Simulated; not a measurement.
# The I–V curve of a Li/BeS/Li junction, part 5 of 5

What current flows through Li/BeS/Li, and is the curve linear and symmetric? Both electrodes are Li bcc(001); the barrier is BeS zinc blende(001) (Be and Be faces). In the first transport cell, after relaxation, the nearest pair of electrode and barrier is Li–Be at 2.36 Å, at a slant, at the lower face and Li–Be at 2.64 Å, at a slant, at the upper one. All share a net of side 3.44 Å, which strains the lower electrode by +0.0 % and the barrier by -0.3 %, against typed lattice constants near PBE's. The first steps treat the bulk electrodes alone.

PBE DFT, plane waves, PAW files (the session's first sound run).

So far, transmission at the Fermi level (a spin, zone mean): step 5 (the open system: T(E)) 0.0737.

### Step 6. The same cell, other settings

This step: PBE DFT, plane waves, PAW files; current against voltage, self-consistent between two reservoirs; changed: output.current_voltage.bias = [0.1, -0.1, 2.0], output.current_voltage.de = 0.01.

System of this step: Li/BeS/Li. The cell holds 31 atoms: 26 Li, 3 Be and 2 S. Its edges and angles: a = 3.440 Å, b = 3.440 Å, c = 63.538 Å, α = 90.0°, β = 90.0°, γ = 90.0°. Regions: left electrode, 13 atoms (13 Li); barrier, 5 atoms (3 Be and 2 S); right electrode, 13 atoms (13 Li). Vacuum lies along c.

This run repeats an earlier one, its twin (the current run, 5 atomic planes between the electrodes), with two settings changed (output.current_voltage.bias, output.current_voltage.de; files written aside). It is meant to test how the run responds and what the energy window and step decide. Where the input is shown as a difference, that is against the step before, not the twin.

The input, input.yaml:

```yaml
crystal:
  lattice:
    - [3.44, 0.0, 0.0]
    - [0.0, 3.44, 0.0]
    - [0.0, 0.0, 63.5379186657]
  atoms:
    - { symbol: Li, position: [0.0, 0.0, 0.1101704328] }
    - { symbol: Li, position: [0.5, 0.5, 0.1376149998] }
    - { symbol: Li, position: [0.0, 0.0, 0.1650595668] }
    - { symbol: Li, position: [0.5, 0.5, 0.1925041338] }
    - { symbol: Li, position: [0.0, 0.0, 0.2199487008] }
    - { symbol: Li, position: [0.5, 0.5, 0.2473932678] }
    - { symbol: Li, position: [0.0, 0.0, 0.2748378348] }
    - { symbol: Li, position: [0.5, 0.5, 0.3022824018] }
    - { symbol: Li, position: [0.0, 0.0, 0.3297269687] }
    - { symbol: Li, position: [0.5, 0.5, 0.3571715357] }
    - { symbol: Li, position: [0.0, 0.0, 0.3846161027] }
    - { symbol: Li, position: [0.5, 0.5, 0.4120606697] }
    - { symbol: Li, position: [0.0, 0.0, 0.4309017205] }
    - { symbol: Be, position: [0.5, 0.0, 0.4562572624] }
    - { symbol: S, position: [0.0, 0.0, 0.4743327885] }
    - { symbol: Be, position: [0.0, 0.5, 0.4939271167] }
    - { symbol: S, position: [0.5, 0.5, 0.5131094106] }
    - { symbol: Be, position: [0.5, 0.0, 0.531699711] }
    - { symbol: Li, position: [0.0, 0.0, 0.563192348] }
    - { symbol: Li, position: [0.5, 0.5, 0.5879393303] }
    - { symbol: Li, position: [0.0, 0.0, 0.6153838973] }
    - { symbol: Li, position: [0.5, 0.5, 0.6428284643] }
    - { symbol: Li, position: [0.0, 0.0, 0.6702730313] }
    - { symbol: Li, position: [0.5, 0.5, 0.6977175982] }
    - { symbol: Li, position: [0.0, 0.0, 0.7251621652] }
    - { symbol: Li, position: [0.5, 0.5, 0.7526067322] }
    - { symbol: Li, position: [0.0, 0.0, 0.7800512992] }
    - { symbol: Li, position: [0.5, 0.5, 0.8074958662] }
    - { symbol: Li, position: [0.0, 0.0, 0.8349404332] }
    - { symbol: Li, position: [0.5, 0.5, 0.8623850002] }
    - { symbol: Li, position: [0.0, 0.0, 0.8898295672] }
kpoints:
  mp_grid: { grid: [8, 8, 1] }
scf:
  occupations: { method: fermi_dirac, width: 0.1 }
  max_iter: 150
hamiltonian:
  xc: pbe
output:
  current_voltage:
    bias: [0.1, -0.1, 2.0]
    kmesh: [16, 16]
    leads: [[5, 6], [24, 25]]
    electrode_ends: [12, 18]
    de: 0.01
  write_potential: true
  write_density: true
  volumetric_format: npy
```

Command:

```sh
$ dft run input.yaml --threads 4 --pin off --max-ram 16384MiB --backend cpu --events-out ev --progress --plain --runs-dir out
```

Numbers of over 12 decimals in the logs are rounded to 6 here.

The program printed:

```text
[...]
Crystal: 31 atoms, lattice volume = 751.882 Å³
Basis set: ecut = 420 eV, 14649 PW (Γ)
Bands: 79, of which v1, the nominal top of the filled ones, is band 48 counted from 1 (47 counted from 0)
Symmetry: 4 space group operations
[...]
k-points: 25 of 64
[...]
SCF iter   1: F=—  HF=-7405.402045 eV  |F-HF|=—  |Δ(HF+E_count)|=         —  Δρ=3.40e-3  dr2=3.65e1  ethr=1.77e-3  ⟨swp⟩=12.5  Hψ=13596  notcnv=0  defer=179
[...]
SCF iter   8: F=-7405.232247 eV  HF=-7405.232247 eV  |F-HF|=1.04e-8  |Δ(HF+E_count)|=   2.30e-7  Δρ=1.17e-6  dr2=2.51e-8  ethr=1.04e-10  ⟨swp⟩=18.1  Hψ=8816  notcnv=0
SCF 1 converged in 8 iterations: F = -7405.232247 eV  dr2 = 2.51e-8
[...]
bias +0 V, iteration  1: dr2 9.01e-3 eV, mean Fermi level 0.7719 eV
bias +0 V, iteration  2: dr2 4.85e-5 eV, mean Fermi level 0.7752 eV
bias +0 V, iteration  3: dr2 9.18e-6 eV, mean Fermi level 0.7758 eV
bias +0 V, iteration  4: dr2 1.34e-6 eV, mean Fermi level 0.7761 eV
bias +0 V, iteration  5: dr2 1.07e-7 eV, mean Fermi level 0.7762 eV
bias +0 V, iteration  6: dr2 1.69e-8 eV, mean Fermi level 0.7763 eV
bias +0.1 V, iteration  1: dr2 4.77e0 eV, mean Fermi level 0.7766 eV
bias +0.1 V, iteration  2: dr2 1.09e-1 eV, mean Fermi level 0.7773 eV
bias +0.1 V, iteration  3: dr2 1.69e-3 eV, mean Fermi level 0.7775 eV
bias +0.1 V, iteration  4: dr2 1.17e-5 eV, mean Fermi level 0.7775 eV
bias +0.1 V, iteration  5: dr2 1.41e-6 eV, mean Fermi level 0.7775 eV
bias +0.1 V, iteration  6: dr2 2.07e-7 eV, mean Fermi level 0.7775 eV
bias +0.1 V, iteration  7: dr2 4.06e-8 eV, mean Fermi level 0.7775 eV
bias -0.1 V, iteration  1: dr2 1.15e-3 eV, mean Fermi level 0.7749 eV
bias -0.1 V, iteration  2: dr2 3.17e-4 eV, mean Fermi level 0.7749 eV
bias -0.1 V, iteration  3: dr2 7.33e-5 eV, mean Fermi level 0.7749 eV
bias -0.1 V, iteration  4: dr2 1.24e-7 eV, mean Fermi level 0.7748 eV
bias -0.1 V, iteration  5: dr2 2.47e-7 eV, mean Fermi level 0.7748 eV
bias -0.1 V, iteration  6: dr2 4.58e-8 eV, mean Fermi level 0.7748 eV
bias +2 V, iteration  1: dr2 1.81e3 eV, mean Fermi level 0.7067 eV
bias +2 V, iteration  2: dr2 7.69e0 eV, mean Fermi level 0.7585 eV
bias +2 V, iteration  3: dr2 1.05e0 eV, mean Fermi level 0.7907 eV
bias +2 V, iteration  4: dr2 1.56e-2 eV, mean Fermi level 0.7900 eV
bias +2 V, iteration  5: dr2 3.11e-3 eV, mean Fermi level 0.7938 eV
bias +2 V, iteration  6: dr2 3.44e-4 eV, mean Fermi level 0.7954 eV
bias +2 V, iteration  7: dr2 4.91e-5 eV, mean Fermi level 0.7959 eV
bias +2 V, iteration  8: dr2 6.04e-6 eV, mean Fermi level 0.7963 eV
bias +2 V, iteration  9: dr2 1.78e-6 eV, mean Fermi level 0.7966 eV
bias +2 V, iteration 10: dr2 2.66e-7 eV, mean Fermi level 0.7967 eV
bias +2 V, iteration 11: dr2 2.36e-8 eV, mean Fermi level 0.7968 eV
transmission: 278 of 2754 steps passed
transmission: 558 of 2754 steps passed
[...]
transmission: 2754 of 2754 steps passed
[...]
SCF converged after 8 iterations
Free energy (F): -7405.232247 eV
[...]
Internal energy: -7404.818066 eV  (E = F + TS)
E sigma→0 (E₀):  -7405.025157 eV
Entropy (-TS):   -0.414182 eV (-13.361 meV/atom)
Fermi energy:    0.773982 eV
[...]
--- Band table (eV; the first three rows and the last of 25) ---
  k-point 0: bands = [... 44 lower, -1.1811, -1.0477, -0.6462, -0.4746, -0.0359, 0.1352, 0.6538, 0.8275, ... 27 higher]
  k-point 1: bands = [... 44 lower, -1.0180, -0.9225, -0.4895, -0.3612, 0.1058, 0.2479, 0.7830, 0.9463, ... 27 higher]
  k-point 2: bands = [... 44 lower, -0.6007, -0.5693, -0.1085, -0.0231, 0.4541, 0.5823, 1.0933, 1.2512, ... 27 higher]
  k-point 24: bands = [... 44 lower, 1.3700, 1.3889, 1.5069, 1.5718, 1.7473, 1.7701, 1.9346, 1.9964, ... 27 higher]
--- Current–voltage curve ---
[...]
electrodes : end at 27.38 and 35.78 Å
  density    : 130 bands, filled at a thermal energy of 1.000e-1 eV; current at 300 K
[...]
-0.1    -5.9199e-7          -6.3591e-7           -5.9224e-7      5.0852e-12     -0.092           4.86e-4           11.2   6
[...]
At 0 V the conductance is 5.9422e-6 S, 5.0215e13 S/m².
```

Elapsed: 25 min, on 4 threads of Arm Neoverse V2, shared host; peak memory 3.5 GiB; 1.6 h of CPU time.

This step gave:

```yaml
free_energy: -7405.2322 eV
fermi_energy: 0.7740 eV
```

Checks by voltage:

| bias (V) | current density (ampere/m²) | current on every other mesh point (ampere) | drop across the junction (V) | electrons moved | electrons in bound states | misfit, lower lead (eV) | misfit, upper lead (eV) | iterations |
| --- | --- | --- | --- | --- | --- | --- | --- | --- |
| -0.1 | -5.00e12 | -6.36e-7 | -0.09159 | 4.86e-4 | 4.17e-5 | 0.0112 | 0.004481 | 6 |
| 0 | 0 | 0 | 0 | 0 | 0 | 0.01154 | 0.004136 | 6 |
| 0.1 | 5.07e12 | 6.37e-7 | 0.09177 | -4.47e-4 | 3.54e-5 | 0.01223 | 0.004536 | 7 |
| 2 | 4.65e13 | 5.05e-6 | 1.926 | -0.01171 | 8.43e-4 | 0.0167 | 0.009074 | 11 |

Cell area 11.834 Å^2. Current through one cell against bias:

| bias (V) | current through one cell (μA) |
| --- | --- |
| -0.100 | -0.592 |
| 0.000 | 0 |
| 0.100 | 0.600 |
| 2.000 | 5.50 |

Bias 0 V. Table of transmission and channels, zone mean by energy, zero at the mean Fermi level:

| energy (eV) | transmission | channels, left | channels, right |
| --- | --- | --- | --- |
| -0.260 | 0.0863 | 1.11 | 1.11 |
| -0.250 | 0.0862 | 1.11 | 1.11 |
| -0.230 | 0.0857 | 1.11 | 1.11 |
| -0.220 | 0.0856 | 1.11 | 1.11 |
| -0.200 | 0.0854 | 1.11 | 1.11 |
| -0.190 | 0.0854 | 1.14 | 1.14 |
| -0.180 | 0.0855 | 1.14 | 1.14 |
| -0.160 | 0.0877 | 1.14 | 1.14 |
| -0.150 | 0.0861 | 1.14 | 1.14 |
| -0.130 | 0.0817 | 1.16 | 1.16 |
| -0.120 | 0.0818 | 1.16 | 1.16 |
| -0.110 | 0.0818 | 1.16 | 1.16 |
| -0.090 | 0.0821 | 1.16 | 1.16 |
| -0.080 | 0.0787 | 1.16 | 1.16 |
| -0.060 | 0.0753 | 1.16 | 1.16 |
| -0.050 | 0.0757 | 1.19 | 1.19 |
| -0.040 | 0.0754 | 1.19 | 1.19 |
| -0.020 | 0.0754 | 1.19 | 1.19 |
| -0.010 | 0.0752 | 1.19 | 1.19 |
| 0.000 | 0.0749 | 1.19 | 1.19 |
| 0.010 | 0.0788 | 1.22 | 1.22 |
| 0.020 | 0.0779 | 1.22 | 1.22 |
| 0.040 | 0.0776 | 1.22 | 1.22 |
| 0.050 | 0.0777 | 1.22 | 1.22 |
| 0.060 | 0.0778 | 1.22 | 1.22 |
| 0.080 | 0.0781 | 1.22 | 1.22 |
| 0.090 | 0.0782 | 1.22 | 1.22 |
| 0.110 | 0.0787 | 1.22 | 1.22 |
| 0.120 | 0.0792 | 1.22 | 1.22 |
| 0.130 | 0.0797 | 1.22 | 1.22 |
| 0.140 | 0.0798 | 1.22 | 1.22 |
| 0.150 | 0.0793 | 1.22 | 1.22 |
| 0.160 | 0.0780 | 1.22 | 1.22 |
| 0.180 | 0.0746 | 1.22 | 1.22 |
| 0.190 | 0.0731 | 1.25 | 1.25 |
| 0.200 | 0.0720 | 1.25 | 1.25 |
| 0.220 | 0.0715 | 1.27 | 1.29 |
| 0.230 | 0.0731 | 1.27 | 1.27 |
| 0.250 | 0.0739 | 1.27 | 1.27 |
| 0.260 | 0.0747 | 1.29 | 1.27 |

Bias -0.1 V. The transmission and channels, zone mean by energy, zero at the mean Fermi level:

| energy (eV) | transmission | channels, left | channels, right |
| --- | --- | --- | --- |
| -0.310 | 0.0859 | 1.11 | 1.05 |
| -0.290 | 0.0853 | 1.11 | 1.08 |
| -0.280 | 0.0862 | 1.11 | 1.11 |
| -0.260 | 0.0863 | 1.11 | 1.11 |
| -0.240 | 0.0862 | 1.14 | 1.11 |
| -0.230 | 0.0863 | 1.14 | 1.11 |
| -0.210 | 0.0865 | 1.14 | 1.11 |
| -0.190 | 0.0897 | 1.16 | 1.11 |
| -0.180 | 0.0858 | 1.16 | 1.11 |
| -0.160 | 0.0828 | 1.16 | 1.11 |
| -0.140 | 0.0830 | 1.16 | 1.14 |
| -0.130 | 0.0829 | 1.16 | 1.14 |
| -0.110 | 0.0805 | 1.16 | 1.14 |
| -0.090 | 0.0779 | 1.19 | 1.16 |
| -0.080 | 0.0792 | 1.19 | 1.16 |
| -0.060 | 0.0913 | 1.19 | 1.16 |
| -0.040 | 0.0769 | 1.22 | 1.16 |
| -0.030 | 0.0763 | 1.22 | 1.16 |
| -0.010 | 0.0752 | 1.22 | 1.16 |
| 0.000 | 0.0755 | 1.22 | 1.19 |
| 0.010 | 0.0755 | 1.22 | 1.19 |
| 0.030 | 0.0749 | 1.22 | 1.19 |
| 0.040 | 0.0743 | 1.22 | 1.19 |
| 0.060 | 0.0765 | 1.22 | 1.22 |
| 0.080 | 0.0740 | 1.22 | 1.22 |
| 0.090 | 0.0734 | 1.22 | 1.22 |
| 0.110 | 0.0740 | 1.22 | 1.22 |
| 0.130 | 0.0760 | 1.22 | 1.22 |
| 0.140 | 0.0771 | 1.25 | 1.22 |
| 0.160 | 0.0794 | 1.25 | 1.22 |
| 0.170 | 0.0799 | 1.27 | 1.22 |
| 0.180 | 0.0798 | 1.27 | 1.22 |
| 0.190 | 0.0788 | 1.27 | 1.22 |
| 0.210 | 0.0744 | 1.29 | 1.22 |
| 0.230 | 0.0700 | 1.25 | 1.22 |
| 0.240 | 0.0694 | 1.29 | 1.25 |
| 0.260 | 0.0689 | 1.29 | 1.25 |
| 0.280 | 0.0669 | 1.29 | 1.27 |
| 0.290 | 0.0772 | 1.29 | 1.27 |
| 0.300 | 0.0826 | 1.26 | 1.27 |
| 0.310 | 0.0808 | 1.26 | 1.29 |

Bias 2 V. Table of transmission and channels, zone mean by energy, zero at the mean Fermi level:

| energy (eV) | transmission | channels, left | channels, right |
| --- | --- | --- | --- |
| -1.2600 | 0.0330 | 0.426 | 1.11 |
| -1.2000 | 0.0440 | 0.473 | 1.11 |
| -1.1500 | 0.0432 | 0.473 | 1.11 |
| -1.1000 | 0.0434 | 0.504 | 1.14 |
| -1.0700 | 0.0447 | 0.535 | 1.16 |
| -1.0500 | 0.0441 | 0.535 | 1.16 |
| -1.0100 | 0.0425 | 0.535 | 1.16 |
| -0.9600 | 0.0404 | 0.535 | 1.19 |
| -0.9000 | 0.0391 | 0.566 | 1.22 |
| -0.8500 | 0.0375 | 0.566 | 1.22 |
| -0.8000 | 0.0359 | 0.566 | 1.22 |
| -0.7500 | 0.0356 | 0.598 | 1.25 |
| -0.7100 | 0.0397 | 0.629 | 1.27 |
| -0.6600 | 0.0426 | 0.660 | 1.29 |
| -0.6100 | 0.0474 | 0.691 | 1.29 |
| -0.5500 | 0.0346 | 0.691 | 1.28 |
| -0.5000 | 0.0356 | 0.691 | 1.25 |
| -0.4500 | 0.0366 | 0.691 | 1.25 |
| -0.4000 | 0.0330 | 0.723 | 1.21 |
| -0.3600 | 0.0333 | 0.723 | 1.21 |
| -0.3100 | 0.0353 | 0.754 | 1.21 |
| -0.2500 | 0.0333 | 0.754 | 1.20 |
| -0.2000 | 0.0318 | 0.754 | 1.14 |
| -0.1500 | 0.0291 | 0.801 | 1.11 |
| -0.1000 | 0.0291 | 0.832 | 1.11 |
| -0.0600 | 0.0246 | 0.832 | 1.04 |
| -0.0100 | 0.0248 | 0.863 | 1.04 |
| 0.0600 | 0.0259 | 0.879 | 1.01 |
| 0.1000 | 0.0261 | 0.879 | 1.01 |
| 0.1500 | 0.0302 | 0.941 | 1.03 |
| 0.2000 | 0.0390 | 0.941 | 0.934 |
| 0.2500 | 0.0494 | 0.941 | 0.980 |
| 0.3100 | 0.0502 | 0.941 | 0.980 |
| 0.3600 | 0.0519 | 0.973 | 0.980 |
| 0.4000 | 0.0461 | 0.973 | 0.949 |
| 0.4500 | 0.0377 | 0.973 | 0.949 |
| 0.5000 | 0.0270 | 1.02 | 0.793 |
| 0.5500 | 0.0256 | 1.05 | 0.793 |
| 0.6100 | 0.0237 | 1.05 | 0.730 |
| 0.6400 | 0.0241 | 1.11 | 0.730 |
| 0.7100 | 0.0261 | 1.11 | 0.668 |
| 0.7500 | 0.0293 | 1.11 | 0.668 |
| 0.8000 | 0.0380 | 1.14 | 0.668 |
| 0.8500 | 0.0466 | 1.16 | 0.668 |
| 0.8800 | 0.0514 | 1.16 | 0.684 |
| 0.9000 | 0.0513 | 1.16 | 0.684 |
| 0.9600 | 0.0395 | 1.19 | 0.621 |
| 0.9900 | 0.0300 | 1.22 | 0.621 |
| 1.0500 | 0.0158 | 1.22 | 0.543 |
| 1.1000 | 0.0126 | 1.22 | 0.605 |
| 1.1500 | 0.0104 | 1.25 | 0.480 |
| 1.2000 | 0.0101 | 1.27 | 0.480 |
| 1.2400 | 0.00948 | 1.25 | 0.418 |

Hartree potential energy less that at 0 V, planar mean against z:

| z (Å) | 0.1 V (eV) | -0.1 V (eV) | 2 V (eV) |
| --- | --- | --- | --- |
| 0 | 0.00146 | -7.3e-4 | 0.0369 |
| 2 | 0.0212 | -0.0206 | 0.438 |
| 4 | 0.0403 | -0.0402 | 0.822 |
| 6 | 0.0520 | -0.0523 | 1.04 |
| 8 | 0.0509 | -0.0510 | 1.01 |
| 10 | 0.0511 | -0.0509 | 1.02 |
| 12 | 0.0506 | -0.0512 | 1.01 |
| 14 | 0.0498 | -0.0502 | 1.01 |
| 16 | 0.0486 | -0.0482 | 0.997 |
| 18 | 0.0473 | -0.0464 | 0.986 |
| 20 | 0.0473 | -0.0472 | 0.992 |
| 22 | 0.0475 | -0.0478 | 0.989 |
| 24 | 0.0466 | -0.0463 | 0.972 |
| 26 | 0.0468 | -0.0457 | 0.971 |
| 28 | 0.0415 | -0.0392 | 0.653 |
| 30 | 0.0154 | -0.0135 | 0.372 |
| 32 | -0.0181 | 0.0162 | -0.334 |
| 34 | -0.0428 | 0.0404 | -0.852 |
| 36 | -0.0407 | 0.0392 | -0.781 |
| 38 | -0.0457 | 0.0456 | -0.933 |
| 40 | -0.0444 | 0.0438 | -0.901 |
| 42 | -0.0444 | 0.0439 | -0.926 |
| 44 | -0.0444 | 0.0445 | -0.936 |
| 46 | -0.0444 | 0.0452 | -0.925 |
| 48 | -0.0460 | 0.0458 | -0.957 |
| 50 | -0.0480 | 0.0472 | -0.972 |
| 52 | -0.0485 | 0.0481 | -0.970 |
| 54 | -0.0483 | 0.0485 | -0.978 |
| 56 | -0.0484 | 0.0482 | -0.978 |
| 58 | -0.0488 | 0.0485 | -0.977 |
| 60 | -0.0335 | 0.0340 | -0.668 |
| 62 | -0.0138 | 0.0145 | -0.272 |

The zero-bias conductance is 5.0e13 S/m² against 5.0e13 S/m² in the twin: no change within 1 %.

### Step 7. Summary of results

```yaml
conductance_at_zero_bias: 5.0e13 S/m²
current_density_at_minus_1_v: -4.8e13 A/m²
current_density_at_minus_0p8_v: -3.7e13 A/m²
current_density_at_plus_0p8_v: 3.2e13 A/m²
current_density_at_plus_1_v: 3.6e13 A/m²
```

In words: At 1 V the junction carries 3.6e13 A/m². Against the linear law (zero-bias conductance times bias) the currents are 0.95 (-1 V), 0.92 (-0.8 V), 0.80 (+0.8 V) and 0.71 (+1 V) times as large. A transmission of 0.074 across 8.4 Å is too high for tunnelling deep in a gap, so the spacer works as a low barrier at best. The forward current is 0.87 times the reverse one at ±0.8 V and 0.75 times the reverse one at ±1 V. On every other mesh point the current differs by up to 6.1 %, and the leads' misfit reaches 17 meV; ratios near 1 within such errors aren't resolved. Between 92 and 93 % of the bias drops across the junction. No spin-orbit coupling, phonons, disorder or image charges enter; the interfaces are ordered, one cell wide and lattice-matched by strain. Semilocal gaps are too small, which can bring a band edge of the barrier nearer to the Fermi level than it is.

[Logs are printed without paths, hosts, clocks, repeated set-up lines and the standing remarks that a program may print on its own settings, such as how far it seeks lower states.]

[Hosts, paths, dates, database ids (printed as entryN), source tags and the programs' standing remarks are cut or masked in the printed files.]
